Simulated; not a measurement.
# One crystal, many levels of theory: GaN (honeycomb bilayer)

Wanted: a ladder of band gaps for GaN (honeycomb bilayer), cheapest first.

Calculated with an electronic-structure code; density functionals, hybrids and G0W0, plane waves, PAW.

Most raw output is cut from this account.

**1. The starting structure**

The cell holds 4 atoms: 2 Ga and 2 N. Its edges and angles: a = 3.267 Å, b = 3.267 Å, c = 28.100 Å, α = 90.0°, β = 90.0°, γ = 120.0°. Regions: layer 1 (GaN-hc), 2 atoms (1 Ga and 1 N); layer 2 (GaN-hc), 2 atoms (1 Ga and 1 N). Vacuum lies along c.

The structure was relaxed with PBE-D3(BJ). The runs that relaxed it are not among those shown. The Coulomb interaction is cut off across the vacuum.

**2. PBE on the 6×6×1 mesh**

The cheap functional maps the bands first; the places of the edges decide which points the dearer methods must see.

This step: DFT, PBE, plane waves, PAW; PAW set soft_1.

input.yaml

```yaml
crystal:
  lattice:
    - [3.2666679666, 0.0, 0.0]
    - [-1.6333339833, 2.8290174448, 0.0]
    - [0.0, 0.0, 28.1]
  atoms:
    - { symbol: Ga, position: [0.3333333333, 0.6666666667, 0.4589579169] }
    - { symbol: "N", position: [0.6666666667, 0.3333333333, 0.4564219099] }
    - { symbol: Ga, position: [0.6666666667, 0.3333333333, 0.5410420831] }
    - { symbol: "N", position: [0.3333333333, 0.6666666667, 0.5435780901] }
  periodic: [true, true, false]
kpoints:
  mp_grid: { grid: [6, 6, 1] }
  band_path:
    path:
      - [0, 0, 0]
      - [0.5, 0, 0]
      - [0.3333333333333, 0.3333333333333, 0]
      - [0, 0, 0]
    npoints: 10
hamiltonian:
  xc: pbe
  pseudopotentials: { kind: paw, paw: { folder: soft_1 } }
scf:
  occupations: { method: fermi_dirac, width: 0.02 }
  n_extra_bands: 5
output:
  eigenvalues: true
  write_density: true
  write_potential: true
  elf: true
  volumetric_format: npy
```

The run is started by

```bash
dft run input.yaml --threads 4 --pin off --max-ram 17510MiB --backend cpu --events-out ev --progress --plain --runs-dir out
```

The job ended after 3.4 s (4 threads of Arm Neoverse N1, shared host; peak memory 0.52 GiB).

Numbers from this step:

```yaml
filled_bands: 18
gap: 2.041 eV
valence_top_at: k = (0.200, 0.200, 0.000)
conduction_bottom_at: Γ
least_direct_gap: 2.382 eV
cell_height: 28.1 Å
thickness_between_outer_atoms: 2.449 Å
ionisation_potential_top_face: 5.331 eV
electron_affinity_top_face: 3.290 eV
```

The gap is indirect, with the least direct gap 0.34 eV higher.

**3. PBE+SOC on the 6×6×1 mesh**

The many-body steps leave out spin-orbit coupling, so its effect is taken from a two-component run, with twice the bands.

This step: DFT, PBE with spin-orbit coupling, plane waves, PAW; PAW set soft_1.

input.yaml

```yaml
crystal:
  lattice:
    - [3.2666679666, 0.0, 0.0]
    - [-1.6333339833, 2.8290174448, 0.0]
    - [0.0, 0.0, 28.1]
  atoms:
    - { symbol: Ga, position: [0.3333333333, 0.6666666667, 0.4589579169] }
    - { symbol: "N", position: [0.6666666667, 0.3333333333, 0.4564219099] }
    - { symbol: Ga, position: [0.6666666667, 0.3333333333, 0.5410420831] }
    - { symbol: "N", position: [0.3333333333, 0.6666666667, 0.5435780901] }
  periodic: [true, true, false]
kpoints:
  mp_grid: { grid: [6, 6, 1] }
  band_path:
    path:
      - [0.0, 0.0, 0.0]
      - [0.5, 0.0, 0.0]
      - [0.3333333333, 0.3333333333, 0.0]
      - [0.2, 0.2, 0.0]
    npoints: 1
hamiltonian:
  xc: pbe
  pseudopotentials: { kind: paw_fr, paw: { folder: soft_1 } }
scf:
  occupations: { method: fixed }
  n_extra_bands: 10
magnetization:
  noncollinear: true
  spin_orbit: true
output:
  eigenvalues: true
```

It took 13 s on 4 threads; peak memory 1.1 GiB; 49 s of CPU time.

Numbers from this step:

```
gap                             : 2.041 eV
valence top at                  : k = (0.200, 0.200, 0.000)
conduction bottom at            : Γ
least direct gap                : 2.379 eV
cell height                     : 28.1 Å
thickness between outer atoms   : 2.449 Å
ionisation potential (top face) : 5.331 eV
electron affinity (top face)    : 3.290 eV
```

The gap is that of PBE.

**4. HSE06 on the 6×6×1 mesh**

HSE06 mixes in a quarter of exact exchange at short range. Exchange couples all pairs of k points, which makes a full band path dear, so levels are read on the mesh and at chosen points.

This step: DFT, HSE06, plane waves, PAW; PAW set soft_1.

Edit input.yaml of step 3 so:

```diff
@@ -21,10 +21,7 @@
 hamiltonian:
-  xc: pbe
-  pseudopotentials: { kind: paw_fr, paw: { folder: soft_1 } }
+  xc: hse06
+  pseudopotentials: { kind: paw, paw: { folder: soft_1 } }
 scf:
   occupations: { method: fixed }
-  n_extra_bands: 10
-magnetization:
-  noncollinear: true
-  spin_orbit: true
+  n_extra_bands: 5
 output:
```

Wall time 73 s (4 threads); peak memory 3 GiB.

This step gave:

* gap: 3.300 eV
* valence top at: k = (0.200, 0.200, 0.000)
* conduction bottom at: Γ
* least direct gap: 3.607 eV
* ionisation potential (top face): 6.037 eV
* electron affinity (top face): 2.737 eV

The gap stands +1.26 eV against PBE.

**5. G0W0@PBE, 6×6×1 mesh, 383 empty bands, screening to 75 eV, PAW set soft_1 files**

G0W0 replaces the xc potential by the self-energy, built once from these orbitals. Only a window of levels is corrected, while the sums run over the empty bands that the input names. This step takes PAW set soft_1 files.

This step: G0W0 on PBE, plane waves, PAW; PAW set soft_1.

Edit input.yaml of step 4 so:

```diff
@@ -13,11 +13,4 @@
   mp_grid: { grid: [6, 6, 1] }
-  band_path:
-    path:
-      - [0.0, 0.0, 0.0]
-      - [0.5, 0.0, 0.0]
-      - [0.3333333333, 0.3333333333, 0.0]
-      - [0.2, 0.2, 0.0]
-    npoints: 1
 hamiltonian:
-  xc: hse06
+  xc: pbe
   pseudopotentials: { kind: paw, paw: { folder: soft_1 } }
@@ -25,4 +18,8 @@
   occupations: { method: fixed }
-  n_extra_bands: 5
-output:
-  eigenvalues: true
+  convergence: { dr2_threshold: 1.0e-10 }
+gw:
+  n_empty_bands: 383
+  ecut_chi: 75.0
+  qp_bands: [v2, c2]
+  qp_kpoints: band_edges
+  screening: { model: contour_deformation }
```

Run time: 2.3 min. Hardware: 4 threads; peak memory 1.9 GiB.

Numbers from this step:

```yaml
bands_summed: 401
plane_waves_in_the_screening_matrix: 363
g0w0_gap_on_the_mesh: 3.755 eV
k_of_the_valence_top: 0.1667, 0.1667, 0
k_of_the_conduction_bottom: 0, 0, 0
starting_gap_on_the_mesh: 2.104 eV
least_direct_g0w0_gap_on_the_computed_points: 4.038 eV
```

The gap on the mesh goes from 2.10 eV to 3.75 eV, a correction of +1.65 eV. Between the two edge states, bare exchange in place of the xc potential would open the gap by 7.74 eV, and correlation takes back 6.09 eV. The start differs from the 2.04 eV found before because this mesh misses an edge.

**6. Gap and cost by level**

Times are wall times on 4 threads of Arm Neoverse N1, shared host, good to a factor of about two. G0W0 rows are gaps on the mesh, lowered by the amount that the mesh misses the start's edges, a rough step that assumes the same correction there, and left as they are where G0W0 moved an edge. Each GW time includes its own self-consistent start, and the row with a band path holds that path's cost.

| level | mesh | empty bands, cutoff | gap (eV) | least direct gap (eV) | time |
| --- | --- | --- | --- | --- | --- |
| PBE | 6×6×1 | - | 2.04 | 2.38 | 3.4 s |
| PBE+SOC | 6×6×1 | - | 2.04 | 2.38 | 13 s |
| HSE06 | 6×6×1 | - | 3.30 | 3.61 | 73 s |
| G0W0@PBE | 6×6×1 | 383, 75 eV | 3.69 | - | 2.3 min |

**7. Outcome**

```
PBE              : 2.04 eV
PBE+SOC          : 2.04 eV
HSE06            : 3.30 eV
G0W0@PBE         : 3.69 eV (401 bands)
how G0W0 is read : gap on the mesh, lowered by the amount that the mesh misses the start's edges, a rough step that assumes the same correction there
known limits     : not at the basis limit; coarse mesh for a sheet; no spin-orbit coupling
```

In words: No functional comes within 0.25 eV of G0W0@PBE. Of the functionals, HSE06 lies nearest G0W0@PBE (−0.39 eV). Spin-orbit coupling changes the PBE gap by +0.0003 eV; only rows marked SOC hold it. Bands and cutoff are finite, so the gap is not at the basis limit. The miss can reach some tenths of an eV and take either sign; the mesh is an error of its own. The mesh in the plane is coarse for a sheet; gap and any exciton binding can still move on denser ones.

[Paths, hosts, dates, memory and timing lines, banners, echoed tables and standing remarks are left out of the program output.]

[Logs are printed without paths, hosts, clocks, repeated set-up lines and the standing remarks that a program may print on its own settings, such as how far it seeks lower states.]

[Runs of the session that timed out or met a known fault of the program may be left out.]

[Cells called generated may have been cut or substituted from an entry of the Crystallography Open Database or the Materials Project.]

[Hosts, paths, dates, database ids (printed as entryN), source tags and the programs' standing remarks are cut or masked in the printed files.]
